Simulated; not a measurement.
Computed results, one entry a study.

```xyz
4
Lattice="5.297 0.000 0.000 -2.648 4.587 0.000 0.000 0.000 6.588" Properties=species:S:1:pos:R:3 pbc="T T T" subject="Lattice dynamics of BiSb (model cell, started as wurtzite)" method="DFT PBEsol, scalar-relativistic, plane waves, PAW" program="unnamed code" settings_of_one_run="cutoff 420 eV, 10×10×6 k-mesh, 2×2×2 q-mesh, Methfessel-Paxton occupations, smearing width 0.2 eV" cost="5 runs, 10 min in all on 4 threads of Arm Neoverse V2, shared host (the runs of this entry)" notes="The structure was built from a prototype and need not be the compound’s stable phase. The program’s warnings: phonon interpolation lacks quadrupole term and vibrations at or below zero. With no gap, or one that is small against the smearing, the frequencies hang on the k mesh and the smearing, most of all near Kohn anomalies. Spin-orbit coupling is left out, which can matter for the heavy elements here. The starting cell was built on a prototype and not taken from a measurement, so the phase need not exist. An optical mode within 15 cm⁻¹ of zero is at the mercy of small errors in the force constants, and even its sign is uncertain. These are harmonic frequencies at zero temperature: anharmonic shifts, linewidths and thermal expansion are left out." space_group_after_relaxation_within_0p01_a="P6_3mc" volume_per_atom="40.0 Å³" electronic_character="no gap on this mesh" highest_optical_mode_at_the_zone_centre_no_lo_to_term="133 cm⁻¹" lowest_optical_zone_centre_mode="-7.9 cm⁻¹" lowest_mode_on_the_q_mesh_acoustic_modes_at_gamma_apart="-10.3 cm⁻¹" highest_frequency_on_the_path_or_at_a_solved_wavevector="136 cm⁻¹" imaginary_modes_on_the_2x2x2_q_mesh="yes"
Bi    0.000    3.058   -0.245
Bi    2.648    1.529    3.049
Sb    0.000    3.058    2.715
Sb    2.648    1.529    6.009
```

[Logs are printed without paths, hosts, clocks, repeated set-up lines and the standing remarks that a program may print on its own settings, such as how far it seeks lower states.]

[Hosts, paths, dates, database ids (printed as entryN), source tags and the programs' standing remarks are cut or masked in the printed files.]
